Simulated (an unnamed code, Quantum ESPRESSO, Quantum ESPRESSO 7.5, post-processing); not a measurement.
## Screening and band shifts of H-SiC-H chair, 1 layer

Wanted: polarisability and gap of H-SiC-H chair, 1 layer against a perpendicular field.

Main program and level: Quantum ESPRESSO 7.5; plane-wave DFT, PBEsol, GBRV ultrasoft pseudopotentials (geometry and cross-check by the unnamed code with PAW datasets; geometry under PBE).

Most raw output is cut from this account.

### Step 1. Set-up

The cell holds 4 atoms: 2 H, 1 C and 1 Si. Cell: a = 3.086 Å, b = 3.086 Å, c = 20.113 Å, α = 90.0°, β = 90.0°, γ = 120.0°. Vacuum lies along c.

This sheet is a model structure: its symmetry is held, and its stability is not tested here.

### Step 2. Geometry from the unnamed code

The geometry comes first, from a plane-wave PAW code, so that the later runs on this slab share one structure.

input.yaml reads:

```yaml
crystal:
  lattice:
    - [3.0855, 0.0, 0.0]
    - [-1.54275, 2.6721213834, 0.0]
    - [0.0, 0.0, 20.1133333333]
  atoms:
    - { symbol: H, position: [0.6666666667, 0.3333333333, 0.422605237] }
    - { symbol: C, position: [0.6666666667, 0.3333333333, 0.4758037786] }
    - { symbol: Si, position: [0.3333333333, 0.6666666667, 0.5067948293] }
    - { symbol: H, position: [0.3333333333, 0.6666666667, 0.577394763] }
kpoints:
  mp_grid: { grid: [12, 12, 1] }
hamiltonian:
  xc: pbe
scf:
  occupations: { method: fermi_dirac, width: 0.05 }
  convergence: { dr2_threshold: 1.0e-08 }
efield:
  axis: 3
  dipole_correction: true
  ramp_position: 0.97
  ramp_width: 0.04
relax:
  f_tol: 0.01
  cell: { fix: [c, alpha, beta] }
output:
  write_potential: true
  write_density: true
  volumetric_format: npy
```

Launch:

```sh
$ dft run input.yaml --threads 2 --pin off --max-ram 4096MiB --backend cpu --events-out ev --progress --plain --runs-dir out
```

Wall time 19 s (2 threads of Arm Neoverse N1, shared host); peak memory 0.36 GiB; 30 s of CPU time.

Relaxation path:

| step | energy less that of the first step (eV) | largest force component (eV/Å) | pressure (GPa) | volume (Å³) |
| --- | --- | --- | --- | --- |
| 1 | 0.0000 | 2.1166 | 1.42 | 165.83 |
| 2 | -0.0844 | 0.5225 | 0.49 | 169.72 |
| 3 | -0.0956 | 0.1011 | 0.02 | 169.71 |
| 4 | -0.0957 | 0.0060 | 0.00 | 169.89 |
| 5* | -0.0975 | 0.0057 | 0.01 | 169.89 |

Relaxation steps marked * repeat the geometry before them on a plane-wave basis chosen anew for their cell, so energy and pressure can jump there.

Forces are held to the 6 operations that the run works with; a distortion that breaks them can't arise in this run.

| cell as run | before | after | change |
| --- | --- | --- | --- |
| a (Å) | 3.086 | 3.123 | +1.2 % |
| b (Å) | 3.086 | 3.123 | +1.2 % |

The atoms that moved most (Å, along periodic axes as changes of fractional coordinates times the final cell, across vacuum about the mean position):

| atom | dx | dy | dz | length |
| --- | --- | --- | --- | --- |
| H4 | 0.000 | 0.000 | 0.042 | 0.042 |
| Si3 | 0.000 | 0.000 | -0.034 | 0.034 |
| H1 | 0.000 | 0.000 | -0.023 | 0.023 |
| C2 | 0.000 | 0.000 | 0.014 | 0.014 |

Final coordinates:

```xyz
4
Lattice="3.1230 0.0000 0.0000 -1.5615 2.7046 0.0000 0.0000 0.0000 20.1133" Properties=species:S:1:pos:R:3
H     1.5615    0.9015    8.4772
C     1.5615    0.9015    9.5843
Si    0.0000    1.8031   10.1594
H     0.0000    1.8031   11.6558
```

This step gave:

| Property | Result |
| --- | --- |
| free energy | -919.0069 eV |
| Fermi energy | -1.506 eV |
| gap by band count | 3.776 eV |
| symmetry operations | 6 |
| dipole along the normal | -0.08185 e·Å |
| vacuum level at the upper face over a Fermi level inside the gap | 4.358 eV |
| vacuum level at the lower face over a Fermi level inside the gap | 2.604 eV |

### Step 3. Ground state: no field

The zero-field run is the reference. tefield and dipfield are on already, so that all runs share k-points and boundary.

Level of this step: plane-wave DFT, PBEsol, GBRV ultrasoft pseudopotentials (Quantum ESPRESSO 7.5).

f0.in reads:

```
&control
  prefix = 'f0'
  outdir = './out'
  pseudo_dir = './pseudo'
  calculation = 'scf'
  tprnfor = .true.
  tefield = .true.
  dipfield = .true.
/
&system
  ibrav = 0
  nat = 4
  ntyp = 3
  ecutwfc = 40
  ecutrho = 200
  occupations = 'smearing'
  smearing = 'fd'
  degauss = 0.004
  edir = 3
  emaxpos = 0.97
  eopreg = 0.04
  eamp = 0.0
/
&electrons
  conv_thr = 1e-09
  mixing_beta = 0.4
  electron_maxstep = 120
  mixing_mode = 'plain'
/
ATOMIC_SPECIES
  H   1.0080  h_pbesol_v1.4.uspp.F.UPF
  C   12.0110  c_pbesol_v1.2.uspp.F.UPF
  Si  28.0850  si_pbesol_v1.uspp.F.UPF
CELL_PARAMETERS angstrom
  3.12304248705041 -0.00000000000000 0.00000000000000
  -1.56152124352521 2.70463413088379 -0.00000000000000
  0.00000000000000 -0.00000000000000 20.11333333330000
ATOMIC_POSITIONS crystal
  H   0.666666666667 0.333333333333 0.421473938277
  C   0.666666666667 0.333333333333 0.476513536004
  Si  0.333333333333 0.666666666667 0.505107215774
  H   0.333333333333 0.666666666667 0.579503917845
K_POINTS automatic
  12 12 1 0 0 0
```

Launch:

```sh
$ OMP_NUM_THREADS=1 mpirun -n 2 pw.x -nk 2 -in f0.in > f0.out
```

Numbers from this step:

| Property | Result |
| --- | --- |
| free energy | -317.9577 eV |
| Fermi energy | -0.8804 eV |
| dipole along the normal | -0.08095 e·Å |
| valence top, on the run's zero | -3.415 eV |
| conduction bottom, on the run's zero | 0.3756 eV |
| gap by band count | 3.791 eV |

The run needed 10 iterations to bring the estimated error under 1e-09 Ry; the largest force on any atom, held or free, is 0.28 eV/Å.

### Step 4. Potential by pp.x

plot_num = 11 writes the bare and Hartree potential. It leaves out exchange and correlation, which fade slowly, so it flattens close to the surface.

f0.pot.in reads:

```
&inputpp
  prefix = 'f0'
  outdir = './out'
  filplot = 'f0.pot.dat'
  plot_num = 11
/
```

Launch:

```sh
$ OMP_NUM_THREADS=1 mpirun -n 2 pp.x -in f0.pot.in > f0.pot.out
```

Read from the output:

- slope of the potential above: 9.86e-6 eV/Å
- upper vacuum line continued to the top atoms, over the valence top: 6.247 eV
- slope of the potential below: -5.32e-6 eV/Å
- lower vacuum line continued to the bottom atoms, over the valence top: 4.513 eV
- vacuum level at the upper face over the valence top of the mesh: 6.247 eV
- vacuum level at the lower face over the valence top of the mesh: 4.513 eV

The vacuum is flat to 0.1 meV/Å, so its level is well defined. Inside the slab the curve depends on the local part of the pseudopotentials; only the vacuum level has a meaning of its own.

### Step 5. Band structure: no field

The density is frozen and the levels are solved along a path.

f0.bands.in, as its differences from the input of step 3:

```diff
@@ -1,7 +1,6 @@
 &control
-  prefix = 'f0'
+  prefix = 'f0.bands'
   outdir = './out'
   pseudo_dir = './pseudo'
-  calculation = 'scf'
-  tprnfor = .true.
+  calculation = 'bands'
   tefield = .true.
@@ -22,8 +21,9 @@
   eamp = 0.0
+  nbnd = 11
 /
 &electrons
-  conv_thr = 1e-09
+  conv_thr = 1e-07
   mixing_beta = 0.4
   electron_maxstep = 120
-  mixing_mode = 'plain'
+  mixing_mode = 'local-TF'
 /
@@ -42,3 +42,7 @@
   H   0.333333333333 0.666666666667 0.579503917845
-K_POINTS automatic
-  12 12 1 0 0 0
+K_POINTS crystal_b
+4
+  0.0000000000 0.0000000000 0.0000000000 14
+  0.5000000000 0.0000000000 0.0000000000 14
+  0.3333333333 0.3333333333 0.0000000000 14
+  0.0000000000 0.0000000000 0.0000000000 1
```

Launch:

```sh
$ cp -r out/f0.save out/f0.bands.save
$ cp out/f0.xml out/f0.bands.xml
$ OMP_NUM_THREADS=1 mpirun -n 2 pw.x -nk 2 -in f0.bands.in > f0.bands.out
```

Read from the output:

| Quantity | Value |
| --- | --- |
| conduction bottom, on the run's zero | 0.3751 eV |
| gap by band count | 3.790 eV |

Band numbers count within the set of bands kept for display. The electronic bands at the labelled points (eV, zero at the highest filled level of the SCF mesh; v1 is the highest filled band, c1 the lowest empty one):

| point | v4 | v3 | v2 | v1 | c1 | c2 | c3 | c4 |
| --- | --- | --- | --- | --- | --- | --- | --- | --- |
| Γ | -7.01 | -2.29 | 0.00 | 0.00 | 3.79 | 4.70 | 5.64 | 5.71 |
| halfway | -6.43 | -3.26 | -2.00 | -0.93 | 4.73 | 5.38 | 5.97 | 6.49 |
| M | -7.20 | -4.42 | -2.18 | -1.61 | 3.98 | 6.04 | 6.97 | 8.40 |
| halfway | -6.97 | -4.30 | -3.09 | -2.05 | 4.85 | 7.14 | 7.41 | 7.72 |
| K | -6.70 | -4.53 | -3.87 | -2.08 | 5.14 | 7.19 | 7.23 | 9.46 |
| halfway | -6.31 | -3.47 | -2.22 | -1.62 | 5.15 | 6.11 | 6.33 | 6.60 |
| Γ | -7.01 | -2.29 | 0.00 | 0.00 | 3.79 | 4.70 | 5.64 | 5.71 |

Along this path the valence top lies at Γ and the conduction bottom at Γ.

### Step 6. Self-consistent run: field 0.1 V/Å

eamp is the field in Hartree atomic units (1 a.u. = 51.42 V/Å). With dipfield on, it is the field in the vacuum beside an isolated sheet. The run starts from the density of the one before.

f1.in, as its differences from the input of step 3:

```diff
@@ -1,3 +1,3 @@
 &control
-  prefix = 'f0'
+  prefix = 'f1'
   outdir = './out'
@@ -21,3 +21,3 @@
   eopreg = 0.04
-  eamp = 0.0
+  eamp = 0.00194469
 /
@@ -28,2 +28,3 @@
   mixing_mode = 'plain'
+  startingpot = 'file'
 /
```

Launch:

```sh
$ cp -r out/f0.save out/f1.save
$ OMP_NUM_THREADS=1 mpirun -n 2 pw.x -nk 2 -in f1.in > f1.out
```

Read from the output:

| Quantity | Value |
| --- | --- |
| free energy | -317.9504 eV |
| Fermi energy | -0.9219 eV |
| dipole along the normal | -0.06500 e·Å |
| valence top, on the run's zero | -3.405 eV |
| conduction bottom, on the run's zero | 0.1351 eV |
| gap by band count | 3.540 eV |

The dipole goes from -0.0809 to -0.0650 e Å, 0.1595 e Å per V/Å.

### Step 7. Electrostatic potential

f1.pot.in reads:

```
&inputpp
  prefix = 'f1'
  outdir = './out'
  filplot = 'f1.pot.dat'
  plot_num = 11
/
```

Launch:

```sh
$ OMP_NUM_THREADS=1 mpirun -n 2 pp.x -in f1.pot.in > f1.pot.out
```

Numbers from this step:

| Property | Result |
| --- | --- |
| slope of the potential above | 0.1000 eV/Å |
| upper vacuum line continued to the top atoms, over the valence top | 6.242 eV |
| slope of the potential below | 0.09999 eV/Å |
| lower vacuum line continued to the bottom atoms, over the valence top | 4.532 eV |

The slope in the vacuum is 0.100 eV/Å for an applied 0.10 V/Å, as it should be.

### Step 8. SCF with pw.x: field 0.2 V/Å

f2.in, as its differences from the input of step 6:

```diff
@@ -1,3 +1,3 @@
 &control
-  prefix = 'f1'
+  prefix = 'f2'
   outdir = './out'
@@ -21,3 +21,3 @@
   eopreg = 0.04
-  eamp = 0.00194469
+  eamp = 0.00388938
 /
```

Launch:

```sh
$ cp -r out/f0.save out/f2.save
$ OMP_NUM_THREADS=1 mpirun -n 2 pw.x -nk 2 -in f2.in > f2.out
```

This step gave:

- free energy: -317.9447 eV
- Fermi energy: -1.714 eV
- dipole along the normal: -0.04901 e·Å
- valence top, on the run's zero: -3.396 eV
- conduction bottom, on the run's zero: -0.1862 eV
- gap by band count: 3.209 eV

The dipole goes from -0.0809 to -0.0490 e Å, 0.1597 e Å per V/Å.

### Step 9. Potential by pp.x

f2.pot.in reads:

```
&inputpp
  prefix = 'f2'
  outdir = './out'
  filplot = 'f2.pot.dat'
  plot_num = 11
/
```

Launch:

```sh
$ OMP_NUM_THREADS=1 mpirun -n 2 pp.x -in f2.pot.in > f2.pot.out
```

This step gave:

| Property | Result |
| --- | --- |
| slope of the potential above | 0.2000 eV/Å |
| upper vacuum line continued to the top atoms, over the valence top | 6.238 eV |
| slope of the potential below | 0.2000 eV/Å |
| lower vacuum line continued to the bottom atoms, over the valence top | 4.553 eV |

The slope in the vacuum is 0.200 eV/Å for an applied 0.20 V/Å, as it should be.

### Step 10. Bands along a path: field 0.2 V/Å

f2.bands.in, as its differences from the input of step 5:

```diff
@@ -1,3 +1,3 @@
 &control
-  prefix = 'f0.bands'
+  prefix = 'f2.bands'
   outdir = './out'
@@ -20,3 +20,3 @@
   eopreg = 0.04
-  eamp = 0.0
+  eamp = 0.00388938
   nbnd = 11
```

Launch:

```sh
$ cp -r out/f2.save out/f2.bands.save
$ cp out/f2.xml out/f2.bands.xml
$ OMP_NUM_THREADS=1 mpirun -n 2 pw.x -nk 2 -in f2.bands.in > f2.bands.out
```

Band numbers count within the set of bands kept for display. Electronic bands along the path, in eV, zero at the highest filled level of the SCF mesh; v1 is the highest filled band, c1 the lowest empty one:

| point | v4 | v3 | v2 | v1 | c1 | c2 | c3 | c4 |
| --- | --- | --- | --- | --- | --- | --- | --- | --- |
| Γ | -7.00 | -2.25 | 0.00 | 0.00 | 3.21 | 3.92 | 5.52 | 5.68 |
| halfway | -6.42 | -3.26 | -1.96 | -0.93 | 4.36 | 4.95 | 5.43 | 6.70 |
| M | -7.19 | -4.43 | -2.13 | -1.61 | 3.99 | 6.05 | 6.92 | 8.10 |
| halfway | -6.96 | -4.30 | -3.09 | -2.01 | 4.87 | 7.12 | 7.40 | 7.66 |
| K | -6.68 | -4.53 | -3.89 | -2.03 | 5.17 | 7.19 | 7.22 | 9.30 |
| halfway | -6.30 | -3.47 | -2.19 | -1.60 | 4.76 | 5.41 | 6.16 | 6.68 |
| Γ | -7.00 | -2.25 | 0.00 | 0.00 | 3.21 | 3.92 | 5.52 | 5.68 |

Upper empty bands that drop with the field can be states of the vacuum, held by the sawtooth; they depend on the cell's width.

Along this path the valence top lies at Γ and the conduction bottom at Γ.

### Step 11. Self-consistent run: field 0.4 V/Å

f3.in, as its differences from the input of step 8:

```diff
@@ -1,3 +1,3 @@
 &control
-  prefix = 'f2'
+  prefix = 'f3'
   outdir = './out'
@@ -21,3 +21,3 @@
   eopreg = 0.04
-  eamp = 0.00388938
+  eamp = 0.00777876
 /
```

Launch:

```sh
$ cp -r out/f0.save out/f3.save
$ OMP_NUM_THREADS=1 mpirun -n 2 pw.x -nk 2 -in f3.in > f3.out
```

This step gave:

* free energy: -317.9381 eV
* Fermi energy: -2.266 eV
* dipole along the normal: -0.01695 e·Å
* valence top, on the run's zero: -3.380 eV
* conduction bottom, on the run's zero: -1.089 eV
* gap by band count: 2.290 eV

The dipole goes from -0.0809 to -0.0169 e Å, 0.1600 e Å per V/Å.

### Step 12. Electrostatic potential

f3.pot.in reads:

```
&inputpp
  prefix = 'f3'
  outdir = './out'
  filplot = 'f3.pot.dat'
  plot_num = 11
/
```

Launch:

```sh
$ OMP_NUM_THREADS=1 mpirun -n 2 pp.x -in f3.pot.in > f3.pot.out
```

Read from the output:

```
slope of the potential above                                          : 0.4000 eV/Å
upper vacuum line continued to the top atoms, over the valence top    : 6.233 eV
slope of the potential below                                          : 0.4000 eV/Å
lower vacuum line continued to the bottom atoms, over the valence top : 4.598 eV
```

The slope in the vacuum is 0.400 eV/Å for an applied 0.40 V/Å, as it should be.

Each curve counts from the valence top of its own run.

The runs together. Table of potential energy by z:

| z (Å) | potential at 0 V/Å (eV) | potential at 0.1 V/Å (eV) | potential at 0.2 V/Å (eV) | potential at 0.4 V/Å (eV) |
| --- | --- | --- | --- | --- |
| 0 | 4.95 | 4.54 | 4.13 | 3.31 |
| 1 | 4.51 | 3.78 | 3.06 | 1.61 |
| 2 | 4.51 | 3.88 | 3.26 | 2.01 |
| 3 | 4.51 | 3.98 | 3.46 | 2.41 |
| 4 | 4.51 | 4.08 | 3.66 | 2.81 |
| 5 | 4.51 | 4.18 | 3.86 | 3.21 |
| 6 | 4.51 | 4.28 | 4.06 | 3.60 |
| 7 | 4.48 | 4.35 | 4.22 | 3.96 |
| 8 | 3.68 | 3.63 | 3.59 | 3.50 |
| 9 | 0.397 | 0.389 | 0.381 | 0.366 |
| 10 | -14.2 | -14.2 | -14.2 | -14.2 |
| 11 | 0.837 | 0.861 | 0.884 | 0.932 |
| 12 | 4.63 | 4.68 | 4.73 | 4.84 |
| 13 | 6.18 | 6.31 | 6.45 | 6.72 |
| 14 | 6.24 | 6.47 | 6.70 | 7.17 |
| 15 | 6.25 | 6.58 | 6.91 | 7.57 |
| 16 | 6.25 | 6.68 | 7.11 | 7.97 |
| 17 | 6.25 | 6.78 | 7.31 | 8.37 |
| 18 | 6.25 | 6.88 | 7.51 | 8.77 |
| 19 | 6.25 | 6.98 | 7.71 | 9.17 |
| 20 | 5.19 | 5.00 | 4.82 | 4.45 |

### Step 13. Band structure: field 0.4 V/Å

f3.bands.in, as its differences from the input of step 10:

```diff
@@ -1,3 +1,3 @@
 &control
-  prefix = 'f2.bands'
+  prefix = 'f3.bands'
   outdir = './out'
@@ -20,3 +20,3 @@
   eopreg = 0.04
-  eamp = 0.00388938
+  eamp = 0.00777876
   nbnd = 11
```

Launch:

```sh
$ cp -r out/f3.save out/f3.bands.save
$ cp out/f3.xml out/f3.bands.xml
$ OMP_NUM_THREADS=1 mpirun -n 2 pw.x -nk 2 -in f3.bands.in > f3.bands.out
```

Band numbers count within the set of bands kept for display. The electronic bands at the labelled points (eV, zero at the highest filled level of the SCF mesh; v1 is the highest filled band, c1 the lowest empty one):

| point | v4 | v3 | v2 | v1 | c1 | c2 | c3 | c4 |
| --- | --- | --- | --- | --- | --- | --- | --- | --- |
| Γ | -6.99 | -2.21 | 0.00 | 0.00 | 2.29 | 3.31 | 4.93 | 5.67 |
| halfway | -6.41 | -3.26 | -1.92 | -0.93 | 3.56 | 4.37 | 5.30 | 6.14 |
| M | -7.17 | -4.43 | -2.09 | -1.61 | 4.00 | 6.06 | 6.83 | 7.41 |
| halfway | -6.95 | -4.31 | -3.09 | -1.96 | 4.89 | 7.07 | 7.35 | 7.57 |
| K | -6.67 | -4.53 | -3.90 | -1.98 | 5.20 | 7.18 | 7.19 | 9.00 |
| halfway | -6.29 | -3.47 | -2.17 | -1.58 | 3.98 | 4.76 | 6.13 | 6.38 |
| Γ | -6.99 | -2.21 | 0.00 | 0.00 | 2.29 | 3.31 | 4.93 | 5.67 |

Upper empty bands that drop with the field can be states of the vacuum, held by the sawtooth; they depend on the cell's width.

Along this path the valence top lies at Γ and the conduction bottom at Γ.

### Step 14. Valence density

plot_num = 0 writes the valence density.

f0.rho.in reads:

```
&inputpp
  prefix = 'f0'
  outdir = './out'
  filplot = 'f0.rho.dat'
  plot_num = 0
/
```

Launch:

```sh
$ OMP_NUM_THREADS=1 mpirun -n 2 pp.x -in f0.rho.in > f0.rho.out
```

Read from the output:

| Quantity | Value |
| --- | --- |
| electrons by integration | 10.00 e |

Mean over planes. Valence density, planar mean against z:

| z (Å) | valence density, planar mean (e/Å³) |
| --- | --- |
| 5.5 | 1.7e-5 |
| 6.0 | 7.9e-5 |
| 6.5 | 3.7e-4 |
| 7.0 | 0.00182 |
| 7.5 | 0.00935 |
| 8.0 | 0.0489 |
| 8.5 | 0.180 |
| 9.0 | 0.315 |
| 9.5 | 0.562 |
| 10.0 | 0.536 |
| 10.5 | 0.242 |
| 11.0 | 0.184 |
| 11.5 | 0.176 |
| 12.0 | 0.0808 |
| 12.5 | 0.0181 |
| 13.0 | 0.00369 |
| 13.5 | 7.4e-4 |
| 14.0 | 1.5e-4 |
| 14.5 | 3.0e-5 |

Valence density in the ca plane at fractional y = 0.333, with atoms of H and C within 0.2 Å of it. It is the smooth field of the valence electrons, not physical close to the nuclei.

Values in e/Å³, 5 rows by 16 columns, each cell a mean:
```
0.0 0.0 0.0 0.0 0.0 0.0 0.2 0.8 0.8 0.1 0.0 0.0 0.0 0.0 0.0 0.0
0.0 0.0 0.0 0.0 0.0 0.0 0.7 1.6 1.1 0.1 0.0 0.0 0.0 0.0 0.0 0.0
0.0 0.0 0.0 0.0 0.0 0.0 0.2 0.8 0.8 0.1 0.0 0.0 0.0 0.0 0.0 0.0
0.0 0.0 0.0 0.0 0.0 0.0 0.0 0.2 0.3 0.1 0.0 0.0 0.0 0.0 0.0 0.0
0.0 0.0 0.0 0.0 0.0 0.0 0.0 0.2 0.3 0.1 0.0 0.0 0.0 0.0 0.0 0.0
```
Columns run along c (16.0 Å, from fractional 0.09 to 0.89 of the cell), rows up along a (3.1 Å). Atoms in or near the plane, at fractional coordinates: H at (0.42, 0.67), C at (0.48, 0.67).

The density integrates to 10.000 electrons, as the 10 of the input ask.

### Step 15. Valence density

f2.rho.in reads:

```
&inputpp
  prefix = 'f2'
  outdir = './out'
  filplot = 'f2.rho.dat'
  plot_num = 0
/
```

Launch:

```sh
$ OMP_NUM_THREADS=1 mpirun -n 2 pp.x -in f2.rho.in > f2.rho.out
```

Numbers from this step:

| Quantity | Value |
| --- | --- |
| electrons by integration | 10.000 e |

### Step 16. Charge moved by a field of 0.2 V/Å

Numbers from this step:

| Quantity | Value |
| --- | --- |
| largest charge moved across a plane | 0.001088 e/Å² |
| dipole step | -0.6845 eV |

The planar mean oscillates, so the rows of the table below give means over windows of 1 Å about each position, cut where the curve ends. Its maxima inside the range that stand out by 2 % of the span (Å: e/Å³): 8.3: 7.4e-4, 9.6: 4.4e-4, 11.0: 2.2e-4. Its minima: 9.2: 6.1e-5, 10.3: -5.4e-4, 12.0: -7.5e-4.

Planar mean against z; means over each step:

z (Å), planar mean (e/Å³) and a bar from the least value:
```
        3    0.00000 ################
        4    0.00000 ################
        5    0.00000 ################
        6    0.00002 ################
        7    0.00013 ###################
        8    0.00057 ##############################
        9    0.00026 ######################
       10   -0.00016 ############
       11    0.00000 ################
       12   -0.00062 
       13   -0.00019 ###########
       14   -0.00002 ###############
       15    0.00000 ###############
       16    0.00000 ################
       17    0.00000 ################
```

The running integral, electrons below z by z:

| z (Å) | running integral, electrons below z (e/Å²) |
| --- | --- |
| 4.0 | 7.4e-8 |
| 4.5 | 2.3e-7 |
| 5.0 | 6.9e-7 |
| 5.5 | 2.1e-6 |
| 6.0 | 6.6e-6 |
| 6.5 | 2.0e-5 |
| 7.0 | 5.8e-5 |
| 7.5 | 1.6e-4 |
| 8.0 | 4.1e-4 |
| 8.5 | 7.6e-4 |
| 9.0 | 9.0e-4 |
| 9.5 | 0.00100 |
| 10.0 | 0.00104 |
| 10.5 | 8.0e-4 |
| 11.0 | 8.4e-4 |
| 11.5 | 8.1e-4 |
| 12.0 | 4.7e-4 |
| 12.5 | 1.9e-4 |
| 13.0 | 6.3e-5 |
| 13.5 | 1.9e-5 |
| 14.0 | 5.5e-6 |
| 14.5 | 1.5e-6 |
| 15.0 | 3.9e-7 |
| 15.5 | 1.0e-7 |

(Continued in part 2 of 2.)

[Logs are printed without paths, hosts, clocks, repeated set-up lines and the standing remarks that a program may print on its own settings, such as how far it seeks lower states.]

[Hosts, paths, dates, database ids (printed as entryN), source tags and the programs' standing remarks are cut or masked in the printed files.]

[Maps of the electrostatic potential energy from the unnamed code leave out the sawtooth potential of an applied field or a dipole correction, so their vacuum need not be flat; planar profiles and work functions include it.]
